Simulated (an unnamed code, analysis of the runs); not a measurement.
# Scatterers in a linear Cu chain, part 3 of 6

Which defect blocks the current most, and in which spin?

unnamed code; DFT RPBE, plane waves, PAW; relaxation of a chain's period (the session's first sound run).

So far, absolute moment (μB): step 4 (relaxation of the scattering region, 13 atoms, defect one …) 1.03.

## Step 5: The open system, 13 atoms, spin collinear, defect one Cu replaced by Y

This step: DFT RPBE, plane waves, PAW; transmission of a junction in a chain (unnamed code).

The cell is now read as a scatterer between two semi-infinite leads, named by two sites one period apart. The scattering states in its self-consistent potential are matched to the leads' states at each energy. One point across is taken, as for a wire in vacuum.

input.yaml

```yaml
crystal:
  lattice:
    - [7.5, 0.0, 0.0]
    - [0.0, 7.5, 0.0]
    - [0.0, 0.0, 31.5191046678]
  atoms:
    - { symbol: Cu, position: [0.5, 0.5, 2.0e-10] }
    - { symbol: Cu, position: [0.5, 0.5, 0.0743751717] }
    - { symbol: Cu, position: [0.5, 0.5, 0.1487503432] }
    - { symbol: Cu, position: [0.5, 0.5, 0.2231255152] }
    - { symbol: Cu, position: [0.5, 0.5, 0.2990818559] }
    - { symbol: Cu, position: [0.5, 0.5, 0.3759664909] }
    - { symbol: "Y", position: [0.5, 0.5, 0.4618334648], spin: 0.65 }
    - { symbol: Cu, position: [0.5, 0.5, 0.5476747423] }
    - { symbol: Cu, position: [0.5, 0.5, 0.6245636198] }
    - { symbol: Cu, position: [0.5, 0.5, 0.7003820233] }
    - { symbol: Cu, position: [0.5, 0.5, 0.7768744852] }
    - { symbol: Cu, position: [0.5, 0.5, 0.8512496567] }
    - { symbol: Cu, position: [0.5, 0.5, 0.9256248282] }
magnetization:
  spin_polarized: true
kpoints:
  mp_grid: { grid: [1, 1, 4] }
scf:
  occupations: { method: fermi_dirac, width: 0.05 }
hamiltonian:
  xc: rpbe
output:
  transmission:
    e_range: [-2, 2]
    de: 0.035
    kmesh: [1, 1]
    reduced_basis: true
    leads: [[12, 0]]
  dos: { projected: true, e_range: [-4, 3] }
  write_potential: true
  write_density: true
  volumetric_format: npy
  elf: true
```

Run with:

```
dft run input.yaml --threads 4 --pin off --max-ram 8192MiB --backend cpu --events-out ev --progress --plain --runs-dir out
```

Numbers of over 12 decimals in the logs are rounded to 6 here.

Output:

```text
[...]
Crystal: 13 atoms, lattice volume = 1772.950 Å³
Basis set: ecut = 420 eV, 34633 PW (Γ)
Bands: 144, of which v1, the nominal top of the filled ones, is band 120 counted from 1 (119 counted from 0)
Symmetry: 8 space group operations
[...]
k-points: 3 of 4 (time reversal used)
[...]
Starting moments: Σ|m| = 0.65 μB on 1 of 13 sites
[...]
SCF iter   1: F=—  HF=-83400.553341 eV  |F-HF|=—  |Δ(HF+E_count)|=         —  Δρ=1.53e-2 (↑1.53e-2 ↓1.47e-2)  dr2=1.82e1  dr2_m=3.45e-2  M=0.038 μB ∫|m|=0.179 μB  β_m=0.30  ethr=3.10e-3  ⟨swp⟩=7.7  Hψ=3628  notcnv=0  defer=17
[...]
SCF iter  23: F=-83397.892607 eV  HF=-83397.892608 eV  |F-HF|=9.26e-8  |Δ(HF+E_count)|=   1.30e-7  Δρ=8.35e-7 (↑8.26e-7 ↓8.35e-7)  dr2=4.18e-8  dr2_m=6.16e-11  M=0.758 μB ∫|m|=0.989 μB  ethr=4.18e-11  ⟨swp⟩=13.3  Hψ=3432  notcnv=0
SCF 1 converged in 23 iterations: F = -83397.892607 eV  dr2 = 4.18e-8
[...]
transmission: 78 of 468 steps passed
transmission: 117 of 468 steps passed
[...]
transmission: 468 of 468 steps passed
WARN: The output density's exchange-correlation potential varies sharply where the density is thin. Do not read a vacuum level from v_tot or v_xc, or from such a field of the output density. On a cell that repeats whose density bears no net charge and no dipole along the vacuum's axis use v_es (v_loc + v_h of the components); under efield.dipole_correction with no amplitude use v_es + v_field, which holds any externa [...]
SCF converged after 23 iterations
Magnetization: 0.7578 μB (119.8789 up, 119.1211 down)
Absolute magnetization: 1.0096 μB (∫|ρ↑−ρ↓|, with the PAW one-centre terms)
[...]
Per-site moments (μB) at R_I (Å): [(-0.00146208, 0.966999), (0.00176963, 0.966999), (-0.00292929, 0.966999), (0.00330146, 0.966999), (-0.00968482, 0.987556), (0.013716, 0.999626), (0.223933, 1.116077), (0.013881, 0.999681), (-0.00946282, 0.985763), (0.00358645, 0.985763), (-0.00285136, 0.966999), (0.00162887, 0.966999), (-0.00129563, 0.966999)]
Free energy (F): -83397.892607 eV
[...]
Internal energy: -83397.762149 eV  (E = F + TS)
E sigma→0 (E₀):  -83397.827378 eV
Entropy (-TS):   -0.130458 eV (-10.035 meV/atom)
Fermi energy:    -2.688084 eV
[...]
--- Band table (eV; the first three rows and the last of 6) ---
  k-point 0 ↑: bands = [... 116 lower, -2.8571, -2.8151, -2.8151, -2.8111, -2.4177, -2.3846, -2.2991, -2.2529, ... 20 higher]
  k-point 1 ↑: bands = [... 116 lower, -2.8583, -2.8210, -2.8142, -2.8142, -2.5727, -2.3846, -2.2991, -2.0383, ... 20 higher]
  k-point 2 ↑: bands = [... 116 lower, -2.8598, -2.8566, -2.8132, -2.8132, -2.6642, -2.3846, -2.2991, -1.9627, ... 20 higher]
  k-point 2 ↓: bands = [... 116 lower, -2.8515, -2.8135, -2.8135, -2.7927, -2.0691, -1.8994, -1.8994, -1.8010, ... 20 higher]
--- Transmission ---
  basis      : 497 plane waves across, 39 finite elements along
  points     : 1, standing for a mesh of 1 x 1
[...]
crystal 0  : Cu1, at the sites [12, 0], period 2.3442 Å, over 16.41 Å; its Hamiltonian steps by up to 12.3 meV
[...]
filled         : 50.9 meV over the level at which it is neutral
    channels       : 1.000000e0 up, 1.000000e0 down
[...]
junction   : crystal 0 to crystal 0, 0.47 to 29.65 Å
    transmission   : 3.961611e-1 up, 8.937027e-1 down
    error estimate : 2.071001e-5 up, 6.467630e-5 down from the reduction of the transverse basis, at the most 7.597442e-4 at -0.425000 eV
    conductance    : 8.8485e13 S/m² at 300 K (9.0607e13 on every other energy)
    error estimate : 2.4 % from the energy spacing and 0.0 % from band edges of the leads and from resonances (wavevectors taken as independent; lower de), 0.0 % from the reduction of the transverse basis, 3.6 % from the steps of its leads' Hamiltonians or their offsets (lay more layers), 11.6 % from the distance to neutral
    resistance     : 2.2653e-3 Ω µm² beyond half of each lead's own
```

Elapsed: 4.8 min, on 4 threads of Intel Xeon Platinum 8259CL at 2.50GHz (Skylake/Cascade Lake), shared host; peak memory 4.5 GiB.

This step gave:

```
energy at zero smearing                                       : -83397.8274 eV
total moment                                                  : 0.7578 μB
absolute moment                                               : 1.010 μB
transmission at the energy nearest the Fermi level, spin up   : 0.3962
transmission at the energy nearest the Fermi level, spin down : 0.8937
channels at the energy nearest the Fermi level, spin up       : 1
channels at the energy nearest the Fermi level, spin down     : 1
step of the lead's Hamiltonian                                : 12.3 meV
conductance of the junction                                   : 0.6424 G₀
```

The transmission by energy, zero at the Fermi level:

```
energy (eV)  spin up  spin down
     -2.000    0.196      0.194
     -1.790  0.00544    0.00807
     -1.615    0.364      0.262
     -1.405    0.961      0.965
     -1.300     1.01       1.01
     -1.195    0.973      0.969
     -0.985    0.544      0.491
     -0.810    0.593      0.445
     -0.600    0.960      0.823
     -0.390     1.01      0.958
     -0.215    0.899      0.948
     -0.005    0.396      0.894
      0.205    0.719      0.889
      0.415    0.807      0.937
      0.555    0.834      0.999
      0.590    0.838      0.934
      0.800    0.854      0.582
      1.010    0.857      0.749
      1.185    0.856      0.787
      1.395    0.851      0.802
      1.605    0.844      0.799
      1.815    0.834      0.787
```

Open channels of the lead against energy, zero at the Fermi level:

```
energy (eV)  spin up  spin down
     -2.000        1          1
     -1.790        1          1
     -1.615        1          1
     -1.405        3          3
     -1.195        3          3
     -0.985        4          4
     -0.810        4          4
     -0.600        6          6
     -0.390        4          4
     -0.215        4          4
     -0.005        1          1
      0.205        1          1
      0.415        1          1
      0.590        1          1
      0.800        1          1
      1.010        1          1
      1.185        1          1
      1.395        1          1
      1.605        1          1
      1.815        1          1
```

Projected DOS an atom over height of the atomic layer and energy from the Fermi level. Layers: Cu Cu Cu Cu Cu Cu Y Cu Cu Cu Cu Cu Cu (hydrogen named only where alone); broadened by a Gaussian of 0.15 eV, since few k-points sample the long cell.

Ten even steps from '0' (0.0 states/eV) to '9' (13.1 states/eV), each cell a mean:
```
0000000000000
0000002000000
0000009000000
0000007000000
0000004000000
0000002000000
2333101013332
5558200039555
8878800088888
5563900093656
2222400042222
2222210122222
1111060600111
0000080800000
0000060600000
0000040400000
0000000000000
0000000000000
0000000000000
0000010000000
0000000000000
0000000000000
```
Columns: height of the atomic layer (Å) from 6.3e-9 to 29.2 (not evenly spaced); rows upwards: energy from the Fermi level (eV) from -3.98 to 1.47.

Site moment by atom:

```
atom  site moment (μB)
 Cu1            -0.001
 Cu2             0.002
 Cu3            -0.003
 Cu4             0.003
 Cu5            -0.010
 Cu6             0.014
  Y7             0.224
 Cu8             0.014
 Cu9            -0.009
Cu10             0.004
Cu11            -0.003
Cu12             0.002
Cu13            -0.001
```

Spin density in the ca plane at fractional y = 0.500, with atoms of Cu and Y within 0.2 Å of it.

Ten even steps from '0' (-0.01 e/Å³) to '9' (0.21 e/Å³), each cell a mean:
```
00000000000000000000000000000000000000000000
00000000000000000000000000000000000000000000
00000000000000000000000000000000000000000000
00000000000000000000000000000000000000000000
00000000000000000000000011110000000000000000
00000000000000000000000011110000000000000000
00000000000000000000000012210000000000000000
00000000000000000000000001200000000000000000
00000000000000000000001220022100000000000000
00000000000000000010001595396210001000000000
00000000000000000000001362154100000000000000
00000000000000000000000000100000000000000000
00000000000000000000000012210000000000000000
00000000000000000000000012210000000000000000
00000000000000000000000011110000000000000000
00000000000000000000000001100000000000000000
00000000000000000000000000000000000000000000
00000000000000000000000000000000000000000000
00000000000000000000000000000000000000000000
00000000000000000000000000000000000000000000
```
Columns run along c (16.0 Å, from fractional 0.17 to 0.67 of the cell), rows up along a (7.5 Å). Atoms in or near the plane, at fractional coordinates: Cu at (0.22, 0.50), Cu at (0.30, 0.50), Cu at (0.38, 0.50), Y at (0.46, 0.50), Cu at (0.55, 0.50), Cu at (0.62, 0.50).

Valence density in the ca plane at fractional y = 0.500, with atoms of Cu and Y within 0.2 Å of it. It is the smooth field of the valence electrons, not physical close to the nuclei.

Ten steps, logarithmic in the rise over the least value, from '0' (0 e/Å³) to '9' (54 e/Å³), each cell a mean:
```
00000000000000000000000000000000000000000000
00000000000000000000000000000000000000000000
00000000000000000000000000000000000000000000
00000000000000000000000000000000000000000000
00000000000000000000000000000000000000000000
00000000000000000000000000000000000000000000
00000000000000000000000000000000000000000000
10001210001221000121100012210000121000012100
31025641013663101465200134431002465200256410
41148973115995112798411234442113798311489721
41137862114884102687310134432112687311378620
10013421002432001243100123321001243100134210
00000100000000000010000001100000010000000000
00000000000000000000000000000000000000000000
00000000000000000000000000000000000000000000
00000000000000000000000000000000000000000000
00000000000000000000000000000000000000000000
00000000000000000000000000000000000000000000
00000000000000000000000000000000000000000000
00000000000000000000000000000000000000000000
```
Columns run along c (16.0 Å, from fractional 0.17 to 0.67 of the cell), rows up along a (7.5 Å). Atoms in or near the plane, at fractional coordinates: Cu at (0.22, 0.50), Cu at (0.30, 0.50), Cu at (0.38, 0.50), Y at (0.46, 0.50), Cu at (0.55, 0.50), Cu at (0.62, 0.50).

Electrostatic potential energy in the ca plane at fractional y = 0.500, with atoms of Cu and Y within 0.2 Å of it. With pseudopotentials it is smooth inside the atoms' cores, unlike the true potential.

Values in eV, 11 rows by 16 columns, each cell a mean:
```
  2   2   2   2   2   2   2   1   1   1   1   1   2   2   2   2
  2   2   2   2   2   2   2   1   0   0   0   1   2   2   2   2
  2   2   2   2   2   2   1   1  -1  -2  -1   1   1   2   2   2
  1  -1   0   0  -1   0  -2  -1  -5 -11  -4  -1  -2   0  -1   0
-10 -25 -21 -11 -33  -5 -31 -16 -16 -46 -16 -16 -31  -5 -33 -10
-19 -41 -36 -21 -51 -11 -48 -29 -24 -54 -23 -29 -48 -11 -52 -21
 -5 -14 -12  -6 -20  -3 -19  -9 -12 -36 -11 -10 -19  -3 -20  -5
  1   1   1   1   0   1   0   0  -3  -7  -3   0   0   1   0   1
  2   2   2   2   2   2   1   1   0  -1   0   1   1   2   2   2
  2   2   2   2   2   2   2   1   1   0   1   1   2   2   2   2
  2   2   2   2   2   2   2   1   1   1   1   1   2   2   2   2
```
Columns run along c (16.0 Å, from fractional 0.17 to 0.67 of the cell; values clipped at the 3rd and 97th percentile), rows up along a (7.5 Å). Atoms in or near the plane, at fractional coordinates: Cu at (0.22, 0.50), Cu at (0.30, 0.50), Cu at (0.38, 0.50), Y at (0.46, 0.50), Cu at (0.55, 0.50), Cu at (0.62, 0.50).

By hand: the program gives 8.8485 × 10^13 S/m² over the cell's cross-section of 56.25 Å² = 5.625 × 10^-19 m², so one cell conducts 4.977 × 10^-5 S. Divided by G0 = 2e²/h = 7.748 × 10^-5 S this is 0.642 G0, a resistance of 20.1 kΩ.

The conductance is 0.642 G₀, with 1 spin-up and 1 spin-down channels open in the lead. The lead's Hamiltonian steps by 12.3 meV, which the program lets pass, though it counts in the error estimate. The largest term of the program's error estimate is 12 %.

## Step 6: Conductance and thermopower from T(E), 13 atoms

This step: Landauer integrals over the computed T(E), interpolated linearly between its energies (analysis of the runs above).

Conductance and thermopower are moments of T(E) over the thermal window; sliding the window along E stands for a gate that leaves T(E) rigid.

Numbers from this step:

- conductance at 300 K, interpolated from T(E): 0.6418 G₀
- thermopower at 300 K: -14.99 μV/K
- Lorenz number over L0: 0.9930
- spin polarisation of the transmission: -37.05 %

T(E) held rigid; rough near sharp steps of T(E). The conductance at 300 K by shift of the leads' level:

shift of the leads' level (eV), conductance at 300 K (G₀) and a bar from the least value:
```
     -1.6      0.389 
     -1.4      0.951 #############################
     -1.2      0.963 #############################
     -1.0      0.585 ##########
     -0.8      0.552 ########
     -0.6      0.884 #########################
     -0.4      0.978 ##############################
     -0.2      0.833 #######################
      0.0      0.642 #############
      0.2      0.800 #####################
      0.4      0.868 ########################
      0.6      0.772 ###################
      0.8      0.704 ################
      1.0      0.800 #####################
      1.2      0.822 ######################
      1.4      0.826 ######################
      1.6      0.821 ######################
```

T(E) held rigid; rough near sharp steps of T(E). Thermopower at 300 K against shift of the leads' level:

```
shift of the leads' level (eV)  thermopower at 300 K (μV/K)
                          -1.6                        -72.4
                          -1.4                        -8.19
                          -1.2                         6.32
                          -1.0                         29.2
                          -0.8                        -25.0
                          -0.6                        -8.09
                          -0.4                       -0.676
                          -0.2                         23.6
                           0.0                        -15.0
                           0.2                        -3.84
                           0.4                        -2.64
                           0.6                         26.1
                           0.8                        -11.0
                           1.0                        -1.83
                           1.2                       -0.485
                           1.4                       0.0465
                           1.6                        0.352
```

The two levels move by half the bias each and T(E) is held rigid. The current from the zero-bias T(E) by bias:

```
bias (V)  current from the zero-bias T(E) (μA)
   0.000                                     0
   0.100                                  4.96
   0.200                                  9.91
   0.300                                  15.2
   0.400                                  21.2
   0.500                                  27.7
   0.600                                  34.6
   0.700                                  41.7
   0.800                                  48.8
   0.900                                  56.0
   1.000                                  63.2
   1.100                                  70.2
   1.200                                  77.0
   1.300                                  83.0
   1.400                                  88.2
   1.500                                  93.3
   1.600                                  98.2
   1.700                                   103
   1.800                                   108
   1.900                                   112
   2.000                                   118
```

By hand, Mott's formula: S = −(π²k²T/3e) d ln T/dE, and π²k²T/3e = 7.33 μV/K × eV at 300 K. The computed T is 0.995 at -0.075 eV and 1.45 at +0.065 eV (both spins added), so d ln T/dE ≈ 2.71 per eV and S ≈ -19.9 μV/K, against -15.0 from the integrals. The two differ since ln T is not straight over the thermal window.

The thermopower is -15.0 μV/K. The Lorenz ratio is 0.99, where the Wiedemann-Franz law gives 1. Moving the level by up to 0.1 eV either way gives -15 to 12 μV/K.

(Part 3 of 6 ends here.)

[Logs are printed without paths, hosts, clocks, repeated set-up lines and the standing remarks that a program may print on its own settings, such as how far it seeks lower states.]

[Hosts, paths, dates, database ids (printed as entryN), source tags and the programs' standing remarks are cut or masked in the printed files.]
